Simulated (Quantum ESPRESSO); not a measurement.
# Bands by layer and vacuum level of the (110) face of bcc Mo (4-atom slab), part 2 of 2

Wanted: the bands by layer, the work function or ionisation potential, and valence spectra of the (110) face of bcc Mo (4-atom slab).

Quantum ESPRESSO 7.5; DFT, PBEsol, plane waves, ultrasoft GBRV pseudopotentials, scalar-relativistic.

So far, work function, upper face (eV): step 4 (planar potential and vacuum level) 4.70.

## Step 6: Bands by layer

The bands are solved at chosen points on the fixed potential, and their plane-wave coefficients give each state's share by layer.

The input, bands.in:

```
&control
  calculation = 'bands'
  prefix = 'pes'
  outdir = './tmp'
  pseudo_dir = './pp'
  verbosity = 'high'
/
&system
  ibrav = 0
  nat = 4
  ntyp = 1
  ecutwfc = 40.0
  ecutrho = 200.0
  occupations = 'smearing'
  nbnd = 36
  smearing = 'fd'
  degauss = 0.00367
/
&electrons
  conv_thr = 2.4e-08
  mixing_beta = 0.3
  electron_maxstep = 120
  mixing_mode = 'local-TF'
  diago_full_acc = .true.
/
ATOMIC_SPECIES
Mo 95.9500 mo_pbesol_v1.uspp.F.UPF
CELL_PARAMETERS angstrom
 3.146999920 0.000000000 0.000000000
 1.573499960 2.225265680 0.000000000
 0.000000000 0.000000000 20.675795800
ATOMIC_POSITIONS crystal
Mo 0.000000000 0.000000000 0.655462350
Mo 0.500000000 0.000000000 0.553813290
Mo 0.000000000 0.000000000 0.446186710
Mo 0.500000000 0.000000000 0.344537650
K_POINTS crystal
38
 0.50000000 0.00000000 0.00000000 1
 0.45000000 0.00000000 0.00000000 1
 0.40000000 0.00000000 0.00000000 1
 0.35000000 0.00000000 0.00000000 1
 0.30000000 0.00000000 0.00000000 1
 0.25000000 0.00000000 0.00000000 1
 ! [... 30 more points ...]
 0.44444444 -0.44444444 0.00000000 1
 0.47222222 -0.47222222 0.00000000 1
```

Started as:

```
$ OMP_NUM_THREADS=1 mpirun -n 4 pw.x -nk 4 -in bands.in > bands.out
```

Run time: 56 s. Hardware: 4 MPI ranks of Intel Xeon at 2.50GHz (Skylake/Cascade Lake), shared host; 3.2 min of CPU time.

A(k,E), total over k along the path and E. Zero: Fermi level.

Ten even steps from '_' (0.0 eV⁻¹) to '@' (7.5 eV⁻¹), each cell a mean:
```
##**====++**##..__..==::==##**--==++%%**..__--..::------==##
====##++++++==--__--==----====##++++++==--==------......::++
--..::====--::----==**++++--..--====::======--::::....__==::
__::__::..------==++--::....::..::::----======----....--::..
__......--::::++**++::______::__----::--::++::....==----::__
____..__::..__--++==..______..__..::__..==..____--::==--____
==..::::--==--++++==____..--__----==----++::..----..__....==
__--::++::**@@%%==::::..__..--==----%%%%++**==--__::::::--__
____----**++--==##__..--::__..--==**----++==++--::..::--..__
__..::==--____::--==::..__..::--==..____..====::::==++==::__
======--::::::..::::::__::======::::::::::==++====::....--==
====----::......__::::::--====--::::........::==----==++====
..............__..==--..........__......__::----++****++--..
========..______::::============--______..--==++======::--==
......::--..__::::::::::::....::::::____::::::----::__--....
::----..::--::--..::==--::--==::::--::::--..____________----
::..__....----::..____====::__..__::----....______________::
______..__....__________________..__....__..________________
________..____..__________________..____..__________________
__________......__________________......____________________
____________..______________________..______________________
____________________________________________________________
```
Columns: k along the path (Å⁻¹) from 0 to 6.20 (not evenly spaced); rows upwards: E (eV) from -7.7 to 1.82.

A(k,E), top over k along the path and E. Zero: Fermi level.

Ten even steps from '_' (0.01 eV⁻¹) to '@' (2.27 eV⁻¹), each cell a mean:
```
%%**==++**####::__..==--++##**==++**%%**..__==..::--==--==##
====**========--__======--====##============------..__..::**
==::::====--::----++******==..--==++::--==++----::..____++--
__--__--::========++==::....::..::::====++======--..__----..
__..::..==----**%%++--..____--__--==--==--++::..::**====--__
____::__::..__--##**..______......--__..++..____++--**++..__
==..----====--++##==____..--__==--======++::..====........==
__::::##--**@@%%==::::..__..--++++--%%%%**%%++==..------::__
____--==**++----**__..==--__..==++##======++**==::::--==..__
__::----::..__::::--::..__..------..____..--==--::++++==--__
**++==::::::::....--..__::++====::::::::::==++====::....==**
==--::::........__--::::::==--::::..........::==------======
........__..____::++++..........____..____::----==****++--..
++++++==..______----++**++++++++--______..----==------::--++
......::--..__::::..::----....::----__..--::..::::..__::....
..::::..--------....::::..::::....--------______________::::
..______..----::______::::..______..----..________________..
__________....______________________....____________________
____________________________________________________________
__________....______________________....____________________
____________________________________________________________
____________________________________________________________
```
Columns: k along the path (Å⁻¹) from 0 to 6.20 (not evenly spaced); rows upwards: E (eV) from -7.7 to 1.82.

A(k,E), middle over k along the path and E. Zero: Fermi level.

Ten even steps from '0' (0.01 eV⁻¹) to '9' (2.99 eV⁻¹), each cell a mean:
```
775336710141377334751021233346
347666630333334866653333321114
212543333454321354244432132022
010212125431001111113321311210
000121123410001021111310111110
000010022200000011003100101100
421123243300141113333112200014
032216974110013212884322000230
003254249012101336236433211310
012530024420001352002531135410
224322222220123432223553211122
554432220112355443222124345655
111012201310111111320144576421
333310001222233320000245566323
111220013431111221001234531421
455121121375346322112110000054
421212222016731212221100000003
000111211000000020210100000000
000020010000000011002000000000
000003220000000002221000000000
000000100000000000110000000000
000000000000000000000000000000
```
Columns: k along the path (Å⁻¹) from 0 to 6.20 (not evenly spaced); rows upwards: E (eV) from -7.7 to 1.82.

Peaks of A(k,E) at the labelled points: for each region the eleven nearest the zero at most, each over 6 % of that point's highest, and the highest may be left out; weight and spread sum the levels within three half widths or 0.3 eV, so near peaks share levels. Peaks of the spectral function, the first 40 of 126 rows:

```csv
point,weight on,E (eV),A (1/eV),weight near the peak,rms spread of levels (eV)
"(½,0)",total,-5.14,6.465,2,0
"(½,0)",total,-4.14,6.56,2,0
"(½,0)",total,-3.28,6.677,2,0
"(½,0)",total,-2.76,6.613,2,0
"(½,0)",total,-0.94,6.452,2,0
"(½,0)",total,0.98,6.823,2,0
"(½,0)",total,1.5,8.65,4,0.079
"(½,0)",total,1.62,8.584,4,0.079
"(½,0)",top,-5.14,1.285,0.393,0
"(½,0)",top,-4.14,2.396,0.737,0
"(½,0)",top,-3.28,1.742,0.509,0
"(½,0)",top,-2.76,2.637,0.81,0
"(½,0)",top,-0.94,1.872,0.579,0
"(½,0)",top,0.98,2.425,0.718,0
"(½,0)",top,1.5,2.571,1.239,0.079
"(½,0)",top,1.62,2.781,1.239,0.079
"(½,0)",middle,-5.14,3.895,1.215,0
"(½,0)",middle,-4.14,1.768,0.527,0
"(½,0)",middle,-3.28,3.193,0.982,0
"(½,0)",middle,-2.76,1.338,0.38,0
"(½,0)",middle,-0.94,2.709,0.842,0
"(½,0)",middle,0.98,1.974,0.564,0
"(½,0)",middle,1.5,3.507,1.522,0.078
Γ,total,-5.28,3.677,1,0
Γ,total,-4.94,3.517,1,0
Γ,total,-3.46,3.351,1,0
Γ,total,-2.88,3.405,1,0
Γ,total,-1.88,3.779,1,0
Γ,total,-1.42,8.986,5,0.095
Γ,total,-1.26,10.27,5,0.095
Γ,total,0.14,4.53,2,0.071
Γ,total,0.22,4.547,2,0.071
Γ,total,1.14,6.539,2,0.025
Γ,total,1.68,9.65,4,0.069
Γ,top,-5.66,0.893,0.246,0
Γ,top,-5.28,1.349,0.374,0
Γ,top,-4.94,1.367,0.395,0
Γ,top,-3.46,0.551,0.155,0
Γ,top,-2.88,1.046,0.311,0
Γ,top,-1.88,1.412,0.391,0
```

States with weight above 0.08 nearest the zero at (½,0) of the zone, within the window kept, -6.9 to 1.9 eV (levels that the program groups as degenerate share a row):

```csv
E (eV),"weight, total","weight, top","weight, middle"
-5.14,2.00,0.39,1.22
-4.14,2.00,0.74,0.53
-3.29,2.00,0.51,0.98
-2.75,2.00,0.81,0.38
-0.94,2.00,0.58,0.84
0.98,2.00,0.72,0.56
1.48,2.00,0.56,0.88
1.64,2.00,0.68,0.64
```

States with weight above 0.08 nearest the zero at Γ of the zone, within the window kept, -6.9 to 1.9 eV (levels that the program groups as degenerate share a row):

```csv
E (eV),"weight, total","weight, top","weight, middle"
-1.44,2.00,0.44,1.11
-1.30,1.00,0.43,0.14
-1.23,1.00,0.24,0.51
-1.23,1.00,0.41,0.19
0.11,1.00,0.40,0.19
0.25,1.00,0.44,0.12
1.11,1.00,0.23,0.53
1.16,1.00,0.20,0.59
1.56,1.00,0.17,0.66
1.65,1.00,0.31,0.36
```

States with weight above 0.08 nearest the zero at (0,½) of the zone, within the window kept, -6.9 to 1.9 eV (levels that the program groups as degenerate share a row):

```csv
E (eV),"weight, total","weight, top","weight, middle"
-4.22,1.00,0.42,0.15
-4.03,1.00,0.42,0.17
-3.23,1.00,0.24,0.51
-1.90,1.00,0.31,0.38
-1.75,1.00,0.41,0.17
0.63,1.00,0.38,0.24
0.68,1.00,0.38,0.23
0.95,1.00,0.35,0.30
1.04,1.00,0.23,0.53
1.66,1.00,0.40,0.20
```

States with weight above 0.08 nearest the zero at (½,½) of the zone, within the window kept, -6.9 to 1.9 eV (levels that the program groups as degenerate share a row):

```csv
E (eV),"weight, total","weight, top","weight, middle"
-5.14,2.00,0.39,1.22
-4.14,2.00,0.74,0.53
-3.29,2.00,0.51,0.98
-2.75,2.00,0.81,0.38
-0.94,2.00,0.58,0.84
0.98,2.00,0.72,0.56
1.48,2.00,0.56,0.88
1.64,2.00,0.68,0.64
```

## Step 7: Results

- work function: 4.70 eV
- Mo 4d centre of the filled part above −10 eV, from the plotted curve, layer 1: -2.28 eV
- Mo 4d centre of the filled part above −10 eV, from the plotted curve, layer 3: -3.00 eV

In words: The Fermi level of the (110) face of bcc Mo (4-atom slab) lies 4.70 eV below the vacuum. In the main run, from 1486.7 eV towards hard X-rays the Mo 5s share grows by 27 points, as its cross section falls more slowly with photon energy than those of the shells it gains on. Small or evenly spaced maxima in the DOS and spectra can be ripples of the k-mesh or the slab's few quantum-well levels. The slab's own atoms span 6.4 Å, so bulk bands appear as a few quantum-well levels, and states of the two faces can mix.

[Logs are printed without paths, hosts, clocks, repeated set-up lines and the standing remarks that a program may print on its own settings, such as how far it seeks lower states.]

[Hosts, paths, dates, database ids (printed as entryN), source tags and the programs' standing remarks are cut or masked in the printed files.]

[Maps of the electrostatic potential energy from the unnamed code leave out the sawtooth potential of an applied field or a dipole correction, so their vacuum need not be flat; work functions include it.]
